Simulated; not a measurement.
# Scatterers in a linear Au-Cl chain, part 4 of 6

Wanted: T(E), conductance and thermopower of the chain with each of a few defects.

DFT PBE, plane waves, PAW; relaxation of a chain's period (the session's first sound run).

So far, conductance of the junction (G₀): step 5 (transmission between the leads, 14 atoms, spin collinear …) 2.3e-9. Also conductance of the lead as this run defines it (G₀): step 3 (the perfect wire) 8.5e-11.

### 7. The open system, 14 atoms, spin none, defect one Au replaced by Na

This step: DFT PBE, plane waves, PAW; transmission of a junction in a chain.

The transmission is computed for this geometry, without spin, unlike the transmission run before.

The input, input.yaml:

```yaml
crystal:
  lattice:
    - [7.5, 0.0, 0.0]
    - [0.0, 7.5, 0.0]
    - [0.0, 0.0, 32.7267395177]
  atoms:
    - { symbol: Au, position: [0.5, 0.5, 1.0e-10] }
    - { symbol: Cl, position: [0.5, 0.5, 0.0702499806] }
    - { symbol: Au, position: [0.5, 0.5, 0.1404999616] }
    - { symbol: Cl, position: [0.5, 0.5, 0.2107499421] }
    - { symbol: Au, position: [0.5, 0.5, 0.2809999231] }
    - { symbol: Cl, position: [0.5, 0.5, 0.3512499041] }
    - { symbol: Na, position: [0.5, 0.5, 0.4298520499] }
    - { symbol: Cl, position: [0.5, 0.5, 0.5084564983] }
    - { symbol: Au, position: [0.5, 0.5, 0.5785001151] }
    - { symbol: Cl, position: [0.5, 0.5, 0.6487500961] }
    - { symbol: Au, position: [0.5, 0.5, 0.7190000766] }
    - { symbol: Cl, position: [0.5, 0.5, 0.7892500576] }
    - { symbol: Au, position: [0.5, 0.5, 0.8595000381] }
    - { symbol: Cl, position: [0.5, 0.5, 0.9297500191] }
kpoints:
  mp_grid: { grid: [1, 1, 4] }
scf:
  occupations: { method: fermi_dirac, width: 0.05 }
hamiltonian:
  xc: pbe
output:
  transmission:
    e_range: [-2, 2]
    de: 0.035
    kmesh: [1, 1]
    reduced_basis: true
    leads: [[12, 0]]
  dos: { projected: true, e_range: [-4, 3] }
  write_potential: true
  write_density: true
  volumetric_format: npy
```

Command:

```
dft run input.yaml --threads 4 --pin off --max-ram 8192MiB --backend cpu --events-out ev --progress --plain --runs-dir out
```

Numbers of over 12 decimals in the logs are rounded to 6 here.

What it wrote:

```text
[...]
Crystal: 14 atoms, lattice volume = 1840.879 Å³
Basis set: ecut = 420 eV, 36029 PW (Γ)
Bands: 104, of which v1, the nominal top of the filled ones, is band 86 counted from 1 (85 counted from 0)
Symmetry: 8 space group operations
[...]
k-points: 3 of 4 (time reversal used)
[...]
SCF iter   1: F=—  HF=-87940.372687 eV  |F-HF|=—  |Δ(HF+E_count)|=         —  Δρ=1.59e-3  dr2=7.61e-2  ethr=1.77e-3  ⟨swp⟩=10.7  Hψ=1402  notcnv=0  defer=15
[...]
SCF iter   7: F=-87940.365729 eV  HF=-87940.365729 eV  |F-HF|=2.01e-8  |Δ(HF+E_count)|=   4.18e-8  Δρ=1.26e-6  dr2=2.76e-8  ethr=5.81e-11  ⟨swp⟩=94.7  Hψ=2408  notcnv=0
SCF 1 converged in 7 iterations: F = -87940.365729 eV  dr2 = 2.76e-8
[...]
transmission: 41 of 246 steps passed
transmission: 82 of 246 steps passed
[...]
transmission: 246 of 246 steps passed
[...]
Second SCF, for the conductance: iteration 1, dr2 3.271e-8 eV
Second SCF, for the conductance: iteration 2, dr2 7.642e-9 eV
Second SCF, for the conductance: iteration 3, dr2 1.636e-9 eV
transmission: 41 of 246 steps passed
transmission: 82 of 246 steps passed
[...]
transmission: 246 of 246 steps passed
SCF converged after 7 iterations
Free energy (F): -87940.365729 eV
[...]
Internal energy: -87940.365728 eV  (E = F + TS)
E sigma→0 (E₀):  -87940.365729 eV
Entropy (-TS):   -0.000001 eV (-0.000 meV/atom)
Fermi energy:    -3.043893 eV
[...]
--- Band table (eV) ---
  k-point 0: bands = [... 82 lower, -4.0383, -4.0383, -3.8335, -3.8335, -2.3010, -1.6322, -1.0319, 0.0120, ... 14 higher]
  k-point 1: bands = [... 82 lower, -4.0397, -4.0397, -3.8331, -3.8331, -2.2898, -1.6898, -0.9053, -0.2283, ... 14 higher]
  k-point 2: bands = [... 82 lower, -4.0411, -4.0411, -3.8326, -3.8326, -2.2775, -1.7394, -0.7148, -0.4664, ... 14 higher]
--- Transmission ---
  basis      : 497 plane waves across, 41 finite elements along
  points     : 1, standing for a mesh of 1 x 1
[...]
crystal 0  : Au1Cl1, at the sites [12, 0], period 4.5981 Å, over 29.89 Å; its Hamiltonian steps by up to 12.0 meV
[...]
filled         : 68.2 meV over the level at which it is neutral
    channels       : 0.000000e0 a spin
[...]
slowest decay  : 0.1548 /Å at (0.0000, 0.0000)
  junction   : crystal 0 to crystal 0, -1.85 to 26.28 Å
    transmission   : 0.000000e0 a spin
    error estimate : 0.000000e0 a spin from the reduction of the transverse basis, at the most 6.542205e-4 at -1.685000 eV
    conductance    : 7.6792e1 S/m² at 300 K (7.6743e1 on every other energy)
[...]
resistance     : 1.3012e10 Ω µm² beyond half of each lead's own
```

The job ended after 2 min (4 threads of Arm Neoverse V1, shared host; peak memory 3.2 GiB; 7.1 min of CPU time).

This step gave:

```yaml
transmission_at_the_energy_nearest_the_fermi_level_one_spin: 0
step_of_the_lead_s_hamiltonian: 12 meV
slowest_decay_in_the_lead_at_the_energy_nearest_the_fermi_level: 0.1548 Å⁻¹
conductance_of_the_junction: 5.57e-13 G₀
```

The transmission, one spin by energy, zero at the Fermi level:

energy (eV), transmission, one spin and a bar:
```
    -2.00      0.011 #
    -1.90      0.013 ##
    -1.79      0.015 ##
    -1.69      0.100 ##############
    -1.58      0.001 
    -1.48      0.001 
    -1.37      0.001 
    -1.23      0.001 
    -1.12      0.001 
    -1.02      0.001 
    -0.92      0.000 
    -0.81      0.000 
    -0.70      0.000 
    -0.60      0.000 
    -0.49      0.000 
    -0.39      0.000 
    -0.28      0.000 
    -0.18      0.000 
    -0.07      0.000 
    -0.01      0.000 
     0.07      0.000 
     0.17      0.000 
     0.28      0.000 
     0.38      0.000 
     0.48      0.000 
     0.59      0.001 
     0.69      0.005 #
     0.80      0.009 #
     0.91      0.014 ##
     1.01      0.020 ###
     1.11      0.027 ####
     1.22      0.035 #####
     1.36      0.050 #######
     1.47      0.064 #########
     1.57      0.082 ###########
     1.68      0.105 ##############
     1.78      0.134 ##################
     1.89      0.171 #######################
     1.99      0.221 ##############################
```

Table of open channels of the lead, one spin by energy, zero at the Fermi level:

```
energy (eV)  open channels of the lead, one spin
     -2.000                                    3
     -1.895                                    3
     -1.790                                    3
     -1.685                                    3
     -1.615                                    2
     -1.510                                    2
     -1.405                                    2
     -1.300                                    2
     -1.195                                    2
     -1.090                                    2
     -0.985                                    2
     -0.915                                    2
     -0.810                                    2
     -0.705                                    0
     -0.600                                    0
     -0.495                                    0
     -0.390                                    0
     -0.285                                    0
     -0.215                                    0
     -0.110                                    0
     -0.005                                    0
      0.100                                    0
      0.205                                    0
      0.310                                    0
      0.415                                    0
      0.485                                    0
      0.590                                    1
      0.695                                    1
      0.800                                    1
      0.905                                    1
      1.010                                    1
      1.115                                    1
      1.185                                    1
      1.290                                    1
      1.395                                    1
      1.500                                    1
      1.605                                    1
      1.710                                    1
      1.815                                    1
      1.885                                    1
```

Projected DOS an atom over height of the atomic layer and energy from the Fermi level. Layers: Au Cl Au Cl Au Cl Na Cl Au Cl Au Cl Au Cl (hydrogen named only where alone); broadened by a Gaussian of 0.15 eV, since few k-points sample the long cell.

Ten even steps from '0' (0.0 states/eV) to '9' (10.8 states/eV), each cell a mean:
```
00000000000000
00000000000000
00000000000000
00000000000000
00000000000000
00000000000000
00000000000000
00000000000000
00000000000000
11110000011111
00011000110000
10011000100011
21103000301120
21204101402120
60809101908061
90906101609090
20110101011020
01010101010101
00000101000000
10100101001010
00101101101001
11002101200110
```
Columns: height of the atomic layer (Å) from 3.3e-9 to 30.4 (not evenly spaced); rows upwards: energy from the Fermi level (eV) from -3.98 to 1.47.

The conductance is 5.6e-13 G₀, with 0 channels a spin open in the lead. The lead's Hamiltonian steps by 12.0 meV, which the program lets pass, though it counts in the error estimate. The largest term of the program's error estimate is 107 %.

(Part 4 of 6 ends here.)

[Logs are printed without paths, hosts, clocks, repeated set-up lines and the standing remarks that a program may print on its own settings, such as how far it seeks lower states.]

[Hosts, paths, dates, database ids (printed as entryN), source tags and the programs' standing remarks are cut or masked in the printed files.]
